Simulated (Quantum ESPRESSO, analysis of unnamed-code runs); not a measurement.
# ΔSCF for V_B in BN (P6_3/mmc) (Quantum ESPRESSO), part 2 of 2

What does it cost to excite V_B (−1) in BN (P6_3/mmc), and how much of it does the lattice take up? Model: a cell of 96 host atoms with 1 B taken out.

Quantum ESPRESSO 7.5; Quantum ESPRESSO plane-wave DFT, LDA, GBRV 1.5 LDA potentials; Delta-SCF excited state of a defect supercell.

So far: Set-up; Relaxation of the ground state.

## (3) Relaxation with one electron moved

Level of this step: Quantum ESPRESSO plane-wave DFT, LDA, GBRV 1.5 LDA potentials; Delta-SCF by typed occupations, relaxation of all atoms (Quantum ESPRESSO).

With occupations typed band by band, the forces are those of the excited state. The program orders bands by energy in each iteration, so the occupations follow the order, not the orbital.

One spin-down electron is taken from bands 189 to 190, in equal parts and put into bands 191 to 192, in equal parts; the levels lie 1.30 eV apart.

pw.in

```
&CONTROL
  calculation = 'relax'
  prefix = 'pwscf'
  outdir = './tmp'
  pseudo_dir = './pseudo'
  tprnfor = .true.
  disk_io = 'low'
  nstep = 90
  forc_conv_thr = 0.00047
  etot_conv_thr = 0.0001
/
&SYSTEM
  ibrav = 0
  nat = 95
  ntyp = 2
  ecutwfc = 45
  ecutrho = 360
  nbnd = 200
  occupations = 'from_input'
  nspin = 2
  starting_magnetization(1) = 0.1667
  starting_magnetization(2) = 0.1
  tot_charge = -1
  nosym = .true.
/
&ELECTRONS
  conv_thr = 1d-07
  electron_maxstep = 140
  mixing_beta = 0.25
  startingpot = 'file'
  startingwfc = 'file'
/
&IONS
  ion_dynamics = 'bfgs'
/
ATOMIC_SPECIES
B     10.8100 b_lda_v1.4.uspp.F.UPF
N     14.0070 n_lda_v1.2.uspp.F.UPF
CELL_PARAMETERS angstrom
   7.5120000000    4.3370560000    0.0000000000
  -7.5120000000    4.3370560000    0.0000000000
   0.0000000000    0.0000000000   13.3220000000
ATOMIC_POSITIONS crystal
B     -0.0003421588    0.3336611712    0.1310627816
B      0.1662737708    0.1669837662    0.1309656954
[... 33 atom lines left out ...]
N      0.3245022666    0.4914644257    0.3747925734
[... 16 atom lines left out ...]
B      0.6654591683   -0.0024739045    0.3745645709
[... 22 atom lines left out ...]
B      0.6645022651    0.5006614442    0.3747677406
B      0.8302914661    0.8323877615    0.3747693315
[... 3 atom lines left out ...]
N      0.4995631962    0.8418054444    0.3737906837
N      0.6745087590    0.6664989381    0.3743576767
[... 12 atom lines left out ...]
N      0.8330181037    0.5000577498    0.8748339490
K_POINTS gamma
OCCUPATIONS
1 1 1 1 1 1 1 1 1 1
1 1 1 1 1 1 1 1 1 1
1 1 1 1 1 1 1 1 1 1
1 1 1 1 1 1 1 1 1 1
1 1 1 1 1 1 1 1 1 1
1 1 1 1 1 1 1 1 1 1
1 1 1 1 1 1 1 1 1 1
1 1 1 1 1 1 1 1 1 1
1 1 1 1 1 1 1 1 1 1
1 1 1 1 1 1 1 1 1 1
1 1 1 1 1 1 1 1 1 1
1 1 1 1 1 1 1 1 1 1
1 1 1 1 1 1 1 1 1 1
1 1 1 1 1 1 1 1 1 1
1 1 1 1 1 1 1 1 1 1
1 1 1 1 1 1 1 1 1 1
1 1 1 1 1 1 1 1 1 1
1 1 1 1 1 1 1 1 1 1
1 1 1 1 1 1 1 1 1 1
1 1 0 0 0 0 0 0 0 0

1 1 1 1 1 1 1 1 1 1
1 1 1 1 1 1 1 1 1 1
1 1 1 1 1 1 1 1 1 1
1 1 1 1 1 1 1 1 1 1
1 1 1 1 1 1 1 1 1 1
1 1 1 1 1 1 1 1 1 1
1 1 1 1 1 1 1 1 1 1
1 1 1 1 1 1 1 1 1 1
1 1 1 1 1 1 1 1 1 1
1 1 1 1 1 1 1 1 1 1
1 1 1 1 1 1 1 1 1 1
1 1 1 1 1 1 1 1 1 1
1 1 1 1 1 1 1 1 1 1
1 1 1 1 1 1 1 1 1 1
1 1 1 1 1 1 1 1 1 1
1 1 1 1 1 1 1 1 1 1
1 1 1 1 1 1 1 1 1 1
1 1 1 1 1 1 1 1 1 1
1 1 1 1 1 1 1 1 0.5 0.5
0.5 0.5 0 0 0 0 0 0 0 0
```

On the command line:

```bash
$ OMP_NUM_THREADS=1 mpirun -n 4 pw.x -in pw.in > pw.out
```

The log of the run:

```text
[shortened: banners, details of potentials and solvers, and blank lines are left out]
[banner, memory and clock lines left out]
     gamma-point specific algorithms are used
     one sub-group per band group will be used
     bravais-lattice index     =            0
     lattice parameter (alat)  =      16.3917  a.u.
     unit-cell volume          =    5857.9631 (a.u.)^3
     number of atoms/cell      =           95
     number of atomic types    =            2
     number of electrons       =       382.00
     number of Kohn-Sham states=          200
     kinetic-energy cutoff     =      45.0000  Ry
     charge density cutoff     =     360.0000  Ry
     scf convergence threshold =      1.0E-07
     mixing beta               =       0.2500
     number of iterations used =            8  plain     mixing
     energy convergence thresh.=      1.0E-04
     force convergence thresh. =      4.7E-04
     Exchange-correlation= SLA  PZ   NOGX NOGC
                           (   1   1   0   0   0   0   0)
     nstep                     =           90
     crystal axes: (cart. coord. in units of alat)
               a(1) = (   0.866025   0.500000   0.000000 )
               a(2) = (  -0.866025   0.500000   0.000000 )
               a(3) = (   0.000000   0.000000   1.535835 )
     PseudoPot. # 1 for B  read from file:
     b_lda_v1.4.uspp.F.UPF
     Pseudo is Ultrasoft + core correction, Zval =  3.0
     PseudoPot. # 2 for N  read from file:
     n_lda_v1.2.uspp.F.UPF
     Pseudo is Ultrasoft + core correction, Zval =  5.0
     atomic species   valence    mass     pseudopotential
     B                 3.00    10.81000     B ( 1.00)
     N                 5.00    14.00700     N ( 1.00)
     Starting magnetic structure
     atomic species   magnetization
     B               0.167
     N               0.100
     No symmetry found
     site n.     atom                  positions (alat units)
         1        B      tau(   1) = (  -0.2892554   0.1666595   0.2012908  )
[...]
number of k points=     1
                       cart. coord. in units 2pi/alat
        k(    1) = (   0.0000000   0.0000000   0.0000000), wk =   1.0000000
     Dense  grid:   337883 G-vectors     FFT dimensions: ( 100, 100, 160)
     Smooth grid:   119325 G-vectors     FFT dimensions: (  72,  72, 108)
     Occupations read from input
      Spin-up
        1.0000   1.0000   1.0000   1.0000   1.0000   1.0000   1.0000   1.0000
[...]
Spin-down
        1.0000   1.0000   1.0000   1.0000   1.0000   1.0000   1.0000   1.0000
[...]
Generating pointlists ...
     new r_m :   0.0664 (alat units)  1.0890 (a.u.) for type    1
     new r_m :   0.0664 (alat units)  1.0890 (a.u.) for type    2
[...]
-13.6321 -13.2494 -13.2383 -12.3758 -12.1087 -12.1066 -12.1064 -12.1014
[...]
k = 0.0000 0.0000 0.0000 ( 14940 PWs)   bands (ev):
   -13.6320 -13.2488 -13.2364 -12.2984 -12.1086 -12.1064 -12.1062 -12.1013
[...]
highest occupied, lowest unoccupied level (ev):     6.9699    8.1818
!    total energy              =   -1275.36851939 Ry
     estimated scf accuracy    <       0.00000007 Ry
[...]
total magnetization       =     2.00 Bohr mag/cell
     absolute magnetization    =     2.10 Bohr mag/cell
     convergence has been achieved in  12 iterations
     Forces acting on atoms (cartesian axes, Ry/au):
     atom    1 type  1   force =     0.00003902    0.00008211   -0.00054183
[...]
Total force =     0.076262     Total SCF correction =     0.000677
[...]
number of scf cycles    =   1
     number of bfgs steps    =   0
     energy             new  =   -1275.3685193926 Ry
     new trust radius        =       0.0270519657 bohr
[...]
ATOMIC_POSITIONS (crystal)
B               -0.0003357752        0.3336648062        0.1310412591
[...]
Self-consistent Calculation
[...]
k = 0.0000 0.0000 0.0000 ( 14940 PWs)   bands (ev):
[...]
k = 0.0000 0.0000 0.0000 ( 14940 PWs)   bands (ev):
[...]
highest occupied, lowest unoccupied level (ev):     6.8776    8.1811
!    total energy              =   -1275.37141030 Ry
[...]
convergence has been achieved in   8 iterations
     Forces acting on atoms (cartesian axes, Ry/au):
[...]
Total force =     0.002970     Total SCF correction =     0.000039
[...]
number of scf cycles    =   6
     number of bfgs steps    =   5
     energy             old  =   -1275.3713961585 Ry
     energy             new  =   -1275.3714102951 Ry
     CASE: energy            _new < energy            _old
     new trust radius        =       0.0009447642 bohr
[...]
ATOMIC_POSITIONS (crystal)
[...]
Self-consistent Calculation
[...]
k = 0.0000 0.0000 0.0000 ( 14940 PWs)   bands (ev):
   -13.6335 -13.2496 -13.2391 -12.3815 -12.1102 -12.1079 -12.1078 -12.1027
[...]
k = 0.0000 0.0000 0.0000 ( 14940 PWs)   bands (ev):
   -13.6334 -13.2490 -13.2371 -12.3030 -12.1100 -12.1077 -12.1077 -12.1026
[...]
highest occupied, lowest unoccupied level (ev):     6.8763    8.1810
!    total energy              =   -1275.37141396 Ry
[...]
convergence has been achieved in   6 iterations
     Forces acting on atoms (cartesian axes, Ry/au):
     atom    1 type  1   force =     0.00002093    0.00006680   -0.00007676
[...]
Total force =     0.001835     Total SCF correction =     0.000042
[...]
bfgs converged in   7 scf cycles and   6 bfgs steps
[...]
End of BFGS Geometry Optimization
     Final energy             =   -1275.3714139583 Ry
[...]
ATOMIC_POSITIONS (crystal)
B               -0.0003324576        0.3336685583        0.1309702988
```

Step by step:

```tsv
step	energy less that of the first step (eV)
0	0.0000
1	-0.0291
2	-0.0353
3	-0.0376
4	-0.0391
5	-0.0393
6	-0.0394
```

The atoms that moved most (Å):

```tsv
atom	dx	dy	dz	length
B29	0.012	-0.013	-0.001	0.018
B76	0.005	0.017	0.000	0.017
B6	-0.012	-0.012	0.000	0.017
B77	0.017	-0.004	-0.001	0.017
B53	-0.017	-0.005	-0.001	0.017
B30	-0.005	0.017	-0.001	0.017
N10	-0.002	-0.011	0.000	0.011
N34	0.008	0.007	0.001	0.011
```

From the first step to the last the energy fell by 0.039 eV, and the largest move was 0.018 Å (B29 and 5 other atoms alike).

## (4) Single points along the line

The straight line between the two minima reduces the change of structure to one coordinate; points past both ends test how harmonic the wells are.

R(λ) = R₀ + λ (R₁ − R₀), centre of mass held: λ = 0 is the minimum of the ground state, λ = 1 that of the excited state. One of the runs, excited state at λ = 0:

pw.in: that of step 3 with these lines changed.

```diff
@@ -1,3 +1,3 @@
 &CONTROL
-  calculation = 'relax'
+  calculation = 'scf'
   prefix = 'pwscf'
@@ -7,5 +7,2 @@
   disk_io = 'low'
-  nstep = 90
-  forc_conv_thr = 0.00047
-  etot_conv_thr = 0.0001
 /
@@ -31,5 +28,2 @@
   startingwfc = 'file'
-/
-&IONS
-  ion_dynamics = 'bfgs'
 /
```

The log of the run:

```text
[shortened: banners, details of potentials and solvers, and blank lines are left out]
[banner, memory and clock lines left out]
     gamma-point specific algorithms are used
     one sub-group per band group will be used
     bravais-lattice index     =            0
     lattice parameter (alat)  =      16.3917  a.u.
     unit-cell volume          =    5857.9631 (a.u.)^3
     number of atoms/cell      =           95
     number of atomic types    =            2
     number of electrons       =       382.00
     number of Kohn-Sham states=          200
     kinetic-energy cutoff     =      45.0000  Ry
     charge density cutoff     =     360.0000  Ry
     scf convergence threshold =      1.0E-07
     mixing beta               =       0.2500
     number of iterations used =            8  plain     mixing
     Exchange-correlation= SLA  PZ   NOGX NOGC
                           (   1   1   0   0   0   0   0)
     crystal axes: (cart. coord. in units of alat)
[...]
total energy              =   -1275.36821757 Ry
     estimated scf accuracy    <       0.05144057 Ry
     total magnetization       =     2.00 Bohr mag/cell
[...]
iteration #  9     ecut=    45.00 Ry     beta= 0.25
[...]
k = 0.0000 0.0000 0.0000 ( 14940 PWs)   bands (ev):
   -13.6322 -13.2494 -13.2383 -12.3759 -12.1088 -12.1067 -12.1065 -12.1015
[...]
k = 0.0000 0.0000 0.0000 ( 14940 PWs)   bands (ev):
   -13.6320 -13.2488 -13.2364 -12.2984 -12.1087 -12.1065 -12.1063 -12.1014
[...]
highest occupied, lowest unoccupied level (ev):     6.9702    8.1818
!    total energy              =   -1275.36851941 Ry
     estimated scf accuracy    <       0.00000006 Ry
[...]
total magnetization       =     2.00 Bohr mag/cell
     absolute magnetization    =     2.10 Bohr mag/cell
     convergence has been achieved in   9 iterations
     Forces acting on atoms (cartesian axes, Ry/au):
     atom    1 type  1   force =     0.00003975    0.00008845   -0.00054330
[...]
Total force =     0.076266     Total SCF correction =     0.000665
```

Energies over each state's relaxed minimum (eV):

```tsv
λ	Q (amu½ Å)	excited state	ground state
-0.4	-0.074	0.0779	0.0067
0	0.000	0.0394	0.0000
0.5	0.092	0.0096	0.0103
1	0.184	0.0000	0.0412
1.4	0.257	0.0066	0.0803
```

## (5) Configuration-coordinate diagram

Each curve is fitted by a parabola E = ½ Ω² Q² through its minimum; S = relaxation energy / ħΩ.

ΔQ = 0.184 amu½ Å, ΔR = 0.054 Å, modal mass 11.7 amu.

```tsv
state	ħΩ (meV)	relaxation energy (eV)	S	largest miss (meV)
excited state	99.0	0.039	0.40	0.3
ground state	100.7	0.041	0.41	0.1
```

## (6) Summary of results

```json
{"relaxed excitation energy (LDA)": "1.36 eV", "vertical energy up": "1.40 eV", "vertical energy down": "1.32 eV", "ΔQ": "0.18 amu½ Å", "Huang–Rhys factor on the line (ground state)": "0.4"}
```

**Reading.** The relaxed excitation costs 1.36 eV, with vertical energies of 1.40 eV up and 1.32 eV down. From the minimum of the ground state to that of the excited state the largest moves are about 0.02 Å, by 6 B atoms, 2.5 Å from the defect's centre. The vertical energy up is 0.11 eV above the difference of the two Kohn–Sham levels. Both levels gather near the centre or stand apart from the bands in the table of levels, so this is read as a transition between defect levels. The occupation is shared over close levels; a relaxation onto one of them, such as a Jahn–Teller distortion, wasn't tried, so ΔQ and S leave it out. No dipole was computed. Other multiplets of this configuration, such as singlets, are out of reach. Limits: one start from small random displacements, which can miss a deeper distorted minimum; one cell of 95 atoms at the zone centre, images 8.7 Å apart; that one point can miss the host's band edges, so a level near an edge may be bound by the sampling alone; LDA makes the gap too small and tends to spread out bound carriers.

[Logs are printed without paths, hosts, clocks, repeated set-up lines and the standing remarks that a program may print on its own settings, such as how far it seeks lower states.]

[Hosts, paths, dates, database ids (printed as entryN), source tags and the programs' standing remarks are cut or masked in the printed files.]
